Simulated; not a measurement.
Computed results, one entry a study.

**Simulated STM of Cr monolayer on Mo(110), started antiferromagnetic**

The cell holds 10 atoms: 8 Mo and 2 Cr. Its edges and angles: a = 4.455 Å, b = 3.150 Å, c = 25.779 Å, α = 90.0°, β = 90.0°, γ = 90.0°. Vacuum lies along c.

```yaml
method: plane-wave DFT, PBE, built-in PAW; Tersoff-Hamann images (and 3 further levels or steps)
program: unnamed code
settings_of_one_run: cutoff 420 eV, 14×20×1 k-mesh, Fermi-Dirac occupations, smearing width 0.05 eV, collinear spin, surface Cr monolayer on Mo(110), started antiferromagnetic, biases (-0.2, -0.7, -1.5, 0.2, 0.7, 1.5) V, heights (3, 5) Å, PAW set soft 2, starting moments 0 0 0 0 0 0 0 0 3 -3 μB
cost: 6 runs, 32 min in all on 4 threads of AMD EPYC 9R14 (Zen 4), shared host (the runs of this entry)
notes: The run is spin-polarised, with a total moment of 0.00 μB a cell (absolute 6.90). The program’s warnings: xc potential rough in thin density. The in-plane cell was held at the value typed in, not relaxed. Spin-orbit coupling is left out, which matters for the bands of elements this heavy.
work_function: 4.32 eV
filled_states_sample_bias_minus_0p2_v_setpoint_the_mean_density_at_3_a: corrugation 0.038 Å, highest over Cr
filled_states_sample_bias_minus_0p2_v_setpoint_the_mean_density_at_5_a: corrugation 0.0014 Å, too flat to name a site
filled_states_sample_bias_minus_0p7_v_setpoint_the_mean_density_at_3_a: corrugation 0.018 Å, highest 0.9 Å off the nearest upper atom (Cr)
filled_states_sample_bias_minus_0p7_v_setpoint_the_mean_density_at_5_a: corrugation 0.0029 Å, too flat to name a site
filled_states_sample_bias_minus_1p5_v_setpoint_the_mean_density_at_3_a: corrugation 0.024 Å, highest 0.7 Å off the nearest upper atom (Mo)
filled_states_sample_bias_minus_1p5_v_setpoint_the_mean_density_at_5_a: corrugation 0.0063 Å, too flat to name a site
empty_states_sample_bias_plus_0p2_v_setpoint_the_mean_density_at_3_a: corrugation 0.050 Å, highest over Cr
empty_states_sample_bias_plus_0p2_v_setpoint_the_mean_density_at_5_a: corrugation 0.0026 Å, too flat to name a site
empty_states_sample_bias_plus_0p7_v_setpoint_the_mean_density_at_3_a: corrugation 0.050 Å, highest over Cr
empty_states_sample_bias_plus_0p7_v_setpoint_the_mean_density_at_5_a: corrugation 0.0028 Å, too flat to name a site
empty_states_sample_bias_plus_1p5_v_setpoint_the_mean_density_at_3_a: corrugation 0.027 Å, highest over Cr
empty_states_sample_bias_plus_1p5_v_setpoint_the_mean_density_at_5_a: corrugation 0.0012 Å, too flat to name a site
```

The bright spots lie over Cr or, by bias and height, over a point to the side of Cr or, by bias and height, over a point to the side of Mo in the filled states and over Cr in the empty states, with corrugations from 0.0012 to 0.050 Å. Between 3 and 5 Å the density falls as exp(−2κz) with κ from 0.99 to 1.16 Å⁻¹, so the current drops by a factor of 7.2 to 10 per ångström.

[Logs are printed without paths, hosts, clocks, repeated set-up lines and the standing remarks that a program may print on its own settings, such as how far it seeks lower states.]

[Hosts, paths, dates, database ids (printed as entryN), source tags and the programs' standing remarks are cut or masked in the printed files.]
